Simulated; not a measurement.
## H6PbCNCl3 (CH3NH3PbCl3): the gap up the ladder of methods

Aim: the gap of H6PbCNCl3 (CH3NH3PbCl3) at several levels of theory on one structure, with the time that each takes.

Calculated with an electronic-structure code; density functionals, hybrids and G0W0, plane waves, PAW.

Report form: the programs' logs are mostly left out.

The structure was built from a prototype and need not be the compound's stable phase.

### 1. The starting structure

The cell holds 12 atoms: 1 C, 1 N, 6 H, 1 Pb and 3 Cl. Its edges and angles: a = 5.582 Å, b = 5.711 Å, c = 5.524 Å, α = 90.2°, β = 89.8°, γ = 89.3°.

Coordinates:

```cif
data_structure
_symmetry_space_group_name_H-M 'P 1'
_symmetry_Int_Tables_number 1
_cell_length_a 5.5821
_cell_length_b 5.7107
_cell_length_c 5.5238
_cell_angle_alpha 90.226
_cell_angle_beta 89.809
_cell_angle_gamma 89.296
_cell_volume 176.07
loop_
_atom_site_label
_atom_site_type_symbol
_atom_site_fract_x
_atom_site_fract_y
_atom_site_fract_z
_atom_site_occupancy
C1 C 0.89975 0.95176 0.99907 1
N2 N 0.13809 0.06035 0.00102 1
H3 H 0.92346 0.76079 0.99465 1
H4 H 0.23720 0.01387 0.84682 1
H5 H 0.80245 0.00981 0.83720 1
H6 H 0.13043 0.24220 0.00440 1
H7 H 0.80197 0.00414 0.16377 1
H8 H 0.23638 0.01003 0.15329 1
Pb9 Pb 0.48373 0.49288 0.49977 1
Cl10 Cl 0.41798 0.54405 0.99965 1
Cl11 Cl 0.43766 0.98739 0.50089 1
Cl12 Cl 0.98038 0.42189 0.49915 1
```

The structure was relaxed with PBEsol-D3(BJ). The runs that relaxed it are not among those shown. Spin-orbit coupling is left out unless a step names it. The default PAW set here is soft_2. Its files were made with PBE.

### 2. PBEsol on the 4×4×4 mesh

Levels along a band path and on the mesh show where this functional puts the band edges.

This step: DFT, PBEsol, plane waves, PAW.

Contents of input.yaml:

```yaml
crystal:
  lattice:
    - [5.582027928, 0.0346817543, 0.0092765605]
    - [0.0346817543, 5.7106052944, -0.0110804417]
    - [0.0092765605, -0.0110804417, 5.5237935284]
  atoms:
    - { symbol: C, position: [0.8997534352, 0.9517575239, 0.999074878] }
    - { symbol: "N", position: [0.1380891441, 0.0603510891, 0.0010184688] }
    - { symbol: H, position: [0.9234559181, 0.7607875493, 0.9946526685] }
    - { symbol: H, position: [0.2371956657, 1.0138683877, 0.8468235856] }
    - { symbol: H, position: [0.8024549966, 0.0098064577, 0.8372042006] }
    - { symbol: H, position: [0.1304264579, 0.2421955577, 0.0044040272] }
    - { symbol: H, position: [0.801970655, 0.0041400868, 0.1637722649] }
    - { symbol: H, position: [0.2363759357, 1.0100344805, 0.1532891702] }
    - { symbol: Pb, position: [0.48373027, 0.4928763417, 0.4997650585] }
    - { symbol: Cl, position: [0.4179772021, 0.5440530184, -0.0003547467] }
    - { symbol: Cl, position: [0.437663249, -0.0126054413, 0.5008884755] }
    - { symbol: Cl, position: [-0.0196179633, 0.4218929459, 0.4991461978] }
kpoints:
  mp_grid: { grid: [4, 4, 4] }
  band_path:
    path:
      - [[0.0, 0.0, 0.0], [0.5, 0.0, 0.0], [0.5, 0.5, 0.0], [0.0, 0.0, 0.0], [0.5, 0.5, 0.5], [0.5, 0.0, 0.0]]
      - [[0.5, 0.5, 0.0], [0.5, 0.5, 0.5]]
    npoints: 10
hamiltonian:
  xc: pbesol
scf:
  occupations: { method: fermi_dirac, width: 0.02 }
  n_extra_bands: 8
output:
  eigenvalues: true
  write_density: true
  write_potential: true
  elf: true
  volumetric_format: npy
```

Run with:

```console
> dft run input.yaml --threads 3 --pin off --max-ram 92160MiB --backend cuda --events-out ev --progress --plain --runs-dir out --devices 1 --max-vram 13GiB  # rebuilt from the run's record
```

The job ended after 4.8 s (1 × NVIDIA H100 80GB HBM3 (shared by 6 runs) with 3 threads of AMD EPYC 7R13 (Zen 3), shared host; peak memory 1 GiB).

This step gave:

- filled bands: 25
- gap: 2.425 eV
- valence top at: R
- conduction bottom at: k = (0.500, 0.500, 0.400)
- least direct gap: 2.442 eV

Over mesh and path the gap is 2.425 eV, from k = (0.500, 0.500, 0.500) to k = (0.500, 0.500, 0.400). The least direct gap found is 2.442 eV, at k = (0.500, 0.500, 0.500). On the 4×4×4 mesh alone the same run gives 2.442 eV, so that mesh misses an edge of PBEsol: 2.442 − 2.425 = +0.017 eV.

### 3. PBEsol+SOC on the 4×4×4 mesh

This run has two-component orbitals with spin-orbit coupling.

This step: DFT, PBEsol with spin-orbit coupling, plane waves, PAW.

input.yaml: that of step 2 with these lines changed.

```diff
@@ -22,5 +22,8 @@
     path:
-      - [[0.0, 0.0, 0.0], [0.5, 0.0, 0.0], [0.5, 0.5, 0.0], [0.0, 0.0, 0.0], [0.5, 0.5, 0.5], [0.5, 0.0, 0.0]]
-      - [[0.5, 0.5, 0.0], [0.5, 0.5, 0.5]]
-    npoints: 10
+      - [0.0, 0.0, 0.0]
+      - [0.5, 0.0, 0.0]
+      - [0.5, 0.5, 0.0]
+      - [0.5, 0.5, 0.5]
+      - [0.5, 0.5, 0.4]
+    npoints: 1
 hamiltonian:
@@ -28,9 +31,8 @@
 scf:
-  occupations: { method: fermi_dirac, width: 0.02 }
-  n_extra_bands: 8
+  occupations: { method: fixed }
+  n_extra_bands: 16
+magnetization:
+  noncollinear: true
+  spin_orbit: true
 output:
   eigenvalues: true
-  write_density: true
-  write_potential: true
-  elf: true
-  volumetric_format: npy
```

It took 5.5 s on 1 × NVIDIA H100 80GB HBM3 (shared by 6 runs) with 3 threads; peak memory 1 GiB; 9.3 s of CPU time.

This step gave:

```
gap                  : 1.272 eV
valence top at       : R
conduction bottom at : k = (0.500, 0.500, 0.400)
least direct gap     : 1.349 eV
```

Over mesh and listed points the gap is 1.272 eV, from k = (0.500, 0.500, 0.500) to k = (0.500, 0.500, 0.400). The least direct gap found is 1.349 eV, at k = (0.500, 0.500, 0.400). On the 4×4×4 mesh alone the same run gives 1.368 eV, so that mesh misses an edge of PBEsol+SOC: 1.368 − 1.272 = +0.096 eV. PBEsol+SOC against PBEsol: 1.272 − 2.425 = −1.153 eV, with the same mesh, set of files (read in its fully relativistic form for the spin-orbit run) and cutoff, and both edges at the same k points. The spin-orbit run sees mesh and listed points alone, so its gap is an upper bound: the coupling can move an edge off these points, the more so as this crystal has no centre of inversion, and the change over the zone, its sign included where it is small, is not known.

### 4. HSE06 on the 4×4×4 mesh

HSE06 mixes in a quarter of exact exchange at short range.

This step: DFT, HSE06, plane waves, PAW.

input.yaml: that of step 3 with these lines changed.

```diff
@@ -29,9 +29,6 @@
 hamiltonian:
-  xc: pbesol
+  xc: hse06
 scf:
   occupations: { method: fixed }
-  n_extra_bands: 16
-magnetization:
-  noncollinear: true
-  spin_orbit: true
+  n_extra_bands: 8
 output:
```

Run time: 42 s. Hardware: 1 × NVIDIA H100 80GB HBM3 (shared by 6 runs) with 3 threads; peak memory 1.7 GiB.

Numbers from this step:

```yaml
gap: 3.250 eV
valence_top_at: R
conduction_bottom_at: k = (0.500, 0.500, 0.400)
least_direct_gap: 3.267 eV
exact_exchange_fraction: 0.25
```

Over mesh and listed points the gap is 3.250 eV, from k = (0.500, 0.500, 0.500) to k = (0.500, 0.500, 0.400). The least direct gap found is 3.267 eV, at k = (0.500, 0.500, 0.500). On the 4×4×4 mesh alone the same run gives 3.267 eV, so that mesh misses an edge of HSE06: 3.267 − 3.250 = +0.017 eV. HSE06 against PBEsol: 3.250 − 2.425 = +0.825 eV, with the same mesh, files and cutoff, and both edges at the same k points.

### 5. G0W0@PBEsol, 4×4×4 mesh, 734 empty bands, screening to 150 eV

G0W0 replaces the xc potential by a self-energy built once from the orbitals of the start. Levels are corrected in the window of bands that the input names, at points of the mesh.

This step: G0W0 on PBEsol, plane waves, PAW.

input.yaml: that of step 4 with these lines changed.

```diff
@@ -20,16 +20,11 @@
   mp_grid: { grid: [4, 4, 4] }
-  band_path:
-    path:
-      - [0.0, 0.0, 0.0]
-      - [0.5, 0.0, 0.0]
-      - [0.5, 0.5, 0.0]
-      - [0.5, 0.5, 0.5]
-      - [0.5, 0.5, 0.4]
-    npoints: 1
 hamiltonian:
-  xc: hse06
+  xc: pbesol
 scf:
   occupations: { method: fixed }
-  n_extra_bands: 8
-output:
-  eigenvalues: true
+gw:
+  n_empty_bands: 734
+  ecut_chi: 150.0
+  qp_bands: [v4, c4]
+  qp_kpoints: band_edges
+  screening: { model: contour_deformation }
```

Run time: 2.9 min. Hardware: 1 × NVIDIA H100 80GB HBM3 (shared by 6 runs) with 3 threads; peak memory 5.8 GiB; 5.7 min of CPU time.

Numbers from this step:

```
bands summed                                    : 759
RPA ε∞ on this mesh (eigenvalues)               : 3.856, 3.981, 4.135
plane waves in the screening matrix             : 741
G0W0 gap over the corrected points              : 3.854 eV
k of the valence top                            : -0.5, -0.5, -0.5
k of the conduction bottom                      : -0.5, -0.5, -0.5
starting gap on the mesh                        : 2.442 eV
Z at the valence top                            : 0.7781
Z at the conduction bottom                      : 0.8043
least direct G0W0 gap over the corrected points : 3.854 eV
```

Over 19 of 36 irreducible mesh points the G0W0 gap is 3.854 eV, direct, at k = (-0.500, -0.500, -0.500). The PBEsol gap of this run on the mesh is 2.442 eV. The two states that bound the G0W0 gap lie that far apart at the start, so the correction of the gap is 3.854 − 2.442 = +1.412 eV.

### 6. All levels together

Each gap is the least one over the points named; times are wall times on shared hosts, not benchmarks. A G0W0 time includes the run's own self-consistent start. Runs with listed points see these and the mesh alone, so an edge that moves elsewhere is missed. Rows marked * are further runs, not shown as steps, whose inputs differ from the G0W0 step on the same start in the columns given; solver thresholds can differ too. Symmetry makes (0.500, 0.500, 0.500) and (-0.500, -0.500, -0.500) one point.

```tsv
level	mesh	files, cutoff	bands summed, screening	points	gap (eV)	valence top	conduction bottom	least direct gap (eV)	time
PBEsol	4×4×4	soft_2 PAW, 420 eV	-	mesh and path	2.425	(0.500, 0.500, 0.500)	(0.500, 0.500, 0.400)	2.442	4.8 s
PBEsol+SOC	4×4×4	soft_2 PAW, 420 eV	-	mesh and listed points	1.272	(0.500, 0.500, 0.500)	(0.500, 0.500, 0.400)	1.349	5.5 s
HSE06	4×4×4	soft_2 PAW, 420 eV	-	mesh and listed points	3.250	(0.500, 0.500, 0.500)	(0.500, 0.500, 0.400)	3.267	42 s
G0W0@PBEsol*	4×4×4	soft_2 PAW, 420 eV	210, 60 eV	19 of 36 irreducible mesh points	3.665	(-0.500, -0.500, -0.500)	(-0.500, -0.500, -0.500)	3.665	54 s
G0W0@PBEsol	4×4×4	soft_2 PAW, 420 eV	759, 150 eV	19 of 36 irreducible mesh points	3.854	(-0.500, -0.500, -0.500)	(-0.500, -0.500, -0.500)	3.854	2.9 min
```

### 7. What came out

```json
{"PBEsol, over mesh and path": "2.425 eV", "PBEsol+SOC, over mesh and listed points": "1.272 eV", "HSE06, over mesh and listed points": "3.250 eV", "G0W0@PBEsol (759 bands, 4×4×4), over 19 of 36 irreducible mesh points": "3.854 eV", "known limits": "finite bands, screening cutoff and k mesh; no spin-orbit coupling in G0W0"}
```

In words: The rows run from 1.272 eV (PBEsol+SOC) to 3.854 eV (G0W0@PBEsol (759 bands, 4×4×4)). They differ in bands and screening cutoff of G0W0 and the points over which the gap was sought as well as in level, so only pairs that share these are like for like. PBEsol+SOC against PBEsol: 1.272 − 2.425 = −1.153 eV, with the same mesh, set of files (read in its fully relativistic form for the spin-orbit run) and cutoff, and both edges at the same k points. The spin-orbit run sees mesh and listed points alone, so its gap is an upper bound: the coupling can move an edge off these points, the more so as this crystal has no centre of inversion, and the change over the zone, its sign included where it is small, is not known. HSE06 against PBEsol: 3.250 − 2.425 = +0.825 eV, with the same mesh, files and cutoff, and both edges at the same k points. G0W0@PBEsol (759 bands, 4×4×4) moves the gap of its own start on the mesh by 3.854 − 2.442 = +1.412 eV, between the same two levels. Over mesh and path, PBEsol puts the conduction bottom at k = (0.500, 0.500, 0.400), where no G0W0 correction was computed. The G0W0 gap over the whole zone is therefore not known from this run; at its settings it can only be equal to or under the 3.854 eV found, and no correction is carried over from another point. For the start itself the gap is 2.425 eV over mesh and path and 2.442 eV on the mesh of the G0W0 run. What spin-orbit coupling does to the G0W0 levels was not computed, so no sum with the G0W0 gap is formed. For G0W0@PBEsol: from 210 bands and 60 eV to 759 bands and 150 eV the gap moves by 3.854 − 3.665 = +0.189 eV; bands and screening cutoff rise together, so their parts are not told apart. Two runs can't test a law of convergence, so the limit is not known. The G0W0 runs are scalar-relativistic. No pair of G0W0 runs that differ in the mesh alone is shown (4×4×4 is a supercell whose nearest images lie 22 Å apart), so the error from the mesh is not known here. G0W0 is shown with one set of atomic data (soft_2 PAW), so the error from the files is not known here. Failed or unusable runs of this series, left out of the table: G0W0@HSE06 (4×4×4 mesh, soft_2 PAW files, 420 eV, 341 empty bands) reached its time limit after 2.2 min.

[Paths, hosts, dates, memory and timing lines, banners, echoed tables and standing remarks are left out of the program output.]

[Logs are printed without paths, hosts, clocks, repeated set-up lines and the standing remarks that a program may print on its own settings, such as how far it seeks lower states.]

[Runs of the session that timed out or met a known fault of the program may be left out.]

[Cells called generated may have been cut or substituted from an entry of the Crystallography Open Database or the Materials Project.]

[Hosts, paths, dates, database ids (printed as entryN), source tags and the programs' standing remarks are cut or masked in the printed files.]

[Where an RPA ε∞ is given, it is that of the G0W0 mesh and is not shown converged in it. Names of k-points follow the symmetry that the program found, which can be lower than the space group named. Band edges on a path are those of the sampled points; other points can move an edge, and change direct to indirect where valleys lie close.]

[Hybrid gaps are those of their k-mesh and are not shown converged in it.]
